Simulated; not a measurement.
# Simulated STM of Au(511), part 2 of 2

Aim: Tersoff-Hamann images and vacuum spectra of Au(511).

Plane-wave DFT, PBE-D3(BJ), built-in PAW (the session's first sound run).

So far, work function, upper face (eV): step 2 (relaxing the slab) 5.07; step 3 (images and spectra) 5.07.

**5. The same run with other settings**

This step: plane-wave DFT, PBE-D3(BJ), built-in PAW; Tersoff-Hamann images, but for the change named below.

Another changed input: it repeats the earlier run that gave the images with hamiltonian.xc from pbe to revpbe, scf.occupations.width from 0.05 removed and scf.occupations.method from fermi_dirac to tetrahedron_uncorrected; its output block differs too.

Input file input.yaml:

```yaml
crystal:
  lattice:
    - [2.88499567, -1.0e-09, 0.0]
    - [-1.4424978325, 7.4954386105, 0.0]
    - [0.0, 0.0, 24.851963661]
  atoms:
    - { symbol: Au, position: [0.555555555, 0.11111111, 0.3420252869] }
    - { symbol: Au, position: [0.74074074, 0.48148148, 0.3736202295] }
    - { symbol: Au, position: [0.925925925, 0.85185185, 0.4052151721] }
    - { symbol: Au, position: [0.110864709, 0.2222265361, 0.4384949278] }
    - { symbol: Au, position: [0.2973702737, 0.5960864937, 0.4694753559] }
    - { symbol: Au, position: [0.4829368954, 0.9676995785, 0.5040804273] }
    - { symbol: Au, position: [0.6650683534, 0.331176977, 0.5352340398] }
    - { symbol: Au, position: [0.8515776776, 0.7058858907, 0.5645450373] }
    - { symbol: Au, position: [0.0416703514, 0.0875169435, 0.6057774711] }
    - { symbol: Au, position: [0.2236023605, 0.4483487078, 0.631401777] }
    - { symbol: Au, position: [0.4042088785, 0.8129315509, 0.6585125212] }
kpoints:
  mp_grid: { grid: [22, 8, 1] }
hamiltonian:
  xc: revpbe
  dispersion: d3bj
scf:
  occupations: { method: tetrahedron_uncorrected }
  convergence: { dr2_threshold: 1.0e-09 }
  n_extra_bands: 23
efield:
  axis: 3
  dipole_correction: true
  ramp_position: 0.97
  ramp_width: 0.06
output:
  band_densities: [{ e_range: [-1.0, 0] }, { e_range: [0, 1.0] }]
  write_potential: true
  write_density: true
  volumetric_format: npy
```

The run is started by

```console
$ dft run input.yaml --threads 4 --pin off --max-ram 6144MiB --backend cpu --events-out ev --progress --plain --runs-dir out
```

Elapsed: 4.3 min, on 4 threads of Arm Neoverse V2, shared host; peak memory 4.1 GiB.

This step gave:

```yaml
work_function_upper_face: 4.910 eV
work_function_lower_face: 4.883 eV
dipole_along_the_normal: -0.003263 e·Å
decay_constant_at_minus_1_v: 1.208 Å⁻¹
decay_constant_at_plus_1_v: 1.131 Å⁻¹
step_between_the_vacuum_levels: 0.02730 eV
```

Tip height over the top atom over a1 and a2. Constant current at the density 9.894e-05 e/Å^3, sample bias -1 V.

Ten even steps from '_' (2.42 Å) to '@' (3.34 Å):
```
##########%%%%%%%%%%%%%%%%%%%%##########
%%%%%%%%%%%%%%@@@@@@@@@@%%%%%%%%%%%%%%%%
@@@@@@@@@@@@@@@@@@@@@@@@@@@@@@@@@@@@@@%%
@@@@@@@@@@@@@@@@@@@@@@@@@@@@@@@@@@@@@@@@
@@@@@@@@@@@@@@@@@@@@@@@@@@@@@@@@@@@@@@@@
@@@@@@@@@@@@@@@@@@@@@@@@@@@@@@@@@@@@@@@@
%%%%@@@@@@@@@@@@@@@@@@@@@@@@%%%%%%%%%%%%
%%%%%%%%%%%%%%%%%%%%%%%%%%%%%%%%%%%%%%%%
##########%%%%%%%%######################
********############********************
++++++**************++++++++++++++++++++
====++++++++++++++++====================
======================------------------
----------------------------------------
--------------------::::::::::::::::::::
::::::::::::::::::::::::::::::::::::::::
::::::::::::::::::....................::
........................................
..............________________________..
________________________________________
________________________________________
________________________________________
........................................
::::::::::::::::::::------::::::::::::::
========================================
++++++++++++++++++++****++++++++++++++++
************##################**********
```
Columns: a1 from 0 to 0.95; rows upwards: a2 from 0 to 0.963.

Tip height over the top atom over a1 and a2. Constant current at the density 1.591e-04 e/Å^3, sample bias +1 V.

Ten even steps from '0' (2.33 Å) to '9' (3.35 Å):
```
77777888888888877777
88888888999888888888
99999999999999999988
99999999999999999999
99999999999999999999
99999999999999999999
99999999999999999999
88889999999888888888
88888888888888877778
77777777777777777777
66666666666666666666
55666666665555555555
55555555555544444445
44444444444444444444
44444444443333333333
33333333333333333333
22333322222222222222
22222222211111111122
11111111111100011111
00000000000000000000
00000000000000000000
00000000000000000000
11111111111111111111
22222222222222222222
44444444444444444444
55555555555555555555
66666677777777766666
```
Columns: a1 from 0 to 0.95; rows upwards: a2 from 0 to 0.963.

```csv
quantity,this run,earlier run,difference
"work function, upper face (eV)",4.910,5.067,-0.16
"work function, lower face (eV)",4.883,5.038,-0.16
dipole along the normal (e·Å),-0.003263,-0.003439,1.8e-4
decay constant at -1 V (Å⁻¹),1.208,1.241,-0.033
"corrugation at -1 V, setpoint from 3 Å (Å)",0.9153,0.8959,0.019
decay constant at +1 V (Å⁻¹),1.131,1.167,-0.036
"corrugation at +1 V, setpoint from 3 Å (Å)",1.023,0.9947,0.028
```

What moves beyond 0.01 in its unit (for the dipole 0.5 % and 5e-5 e·Å, for corrugations under 0.1 Å a tenth of their size): work function, upper face (-0.157 eV), work function, lower face (-0.155 eV), decay constant at +1 V (-0.0361 Å⁻¹), dipole along the normal (+0.000176 e·Å) and decay constant at -1 V (-0.033 Å⁻¹), among others.

**6. Outcome**

```yaml
work_function: 5.07 eV
filled_states_sample_bias_minus_0p3_v_setpoint_the_mean_density_at_3_a: corrugation 0.80 Å, highest over Au
filled_states_sample_bias_minus_0p3_v_setpoint_the_mean_density_at_5_a: corrugation 0.53 Å, highest over Au
filled_states_sample_bias_minus_1_v_setpoint_the_mean_density_at_3_a: corrugation 0.90 Å, highest over Au
filled_states_sample_bias_minus_1_v_setpoint_the_mean_density_at_5_a: corrugation 0.54 Å, highest over Au
filled_states_sample_bias_minus_2_v_setpoint_the_mean_density_at_3_a: corrugation 0.95 Å, highest over Au
filled_states_sample_bias_minus_2_v_setpoint_the_mean_density_at_5_a: corrugation 0.58 Å, highest over Au
empty_states_sample_bias_plus_0p3_v_setpoint_the_mean_density_at_3_a: corrugation 0.82 Å, highest over Au
empty_states_sample_bias_plus_0p3_v_setpoint_the_mean_density_at_5_a: corrugation 0.51 Å, highest over Au
empty_states_sample_bias_plus_1_v_setpoint_the_mean_density_at_3_a: corrugation 0.99 Å, highest over Au
empty_states_sample_bias_plus_1_v_setpoint_the_mean_density_at_5_a: corrugation 0.71 Å, highest over Au
empty_states_sample_bias_plus_2_v_setpoint_the_mean_density_at_3_a: corrugation 1.1 Å, highest over Au
empty_states_sample_bias_plus_2_v_setpoint_the_mean_density_at_5_a: corrugation 0.62 Å, highest over Au
```

In words: The bright spots lie over Au in the filled states and over Au in the empty states, with corrugations from 0.51 to 1.1 Å. Between 3 and 5 Å the density falls as exp(−2κz) with κ from 1.05 to 1.29 Å⁻¹, so the current drops by a factor of 8.2 to 13 per ångström. On this stepped face the corrugation is mostly the profile of the step. The Tersoff-Hamann model takes an s-wave tip and leaves out forces between tip and sample. The in-plane cell was held at the value typed in, not relaxed. Spin-orbit coupling is left out, which matters for the bands of elements this heavy.

[Logs are printed without paths, hosts, clocks, repeated set-up lines and the standing remarks that a program may print on its own settings, such as how far it seeks lower states.]

[Hosts, paths, dates, database ids (printed as entryN), source tags and the programs' standing remarks are cut or masked in the printed files.]
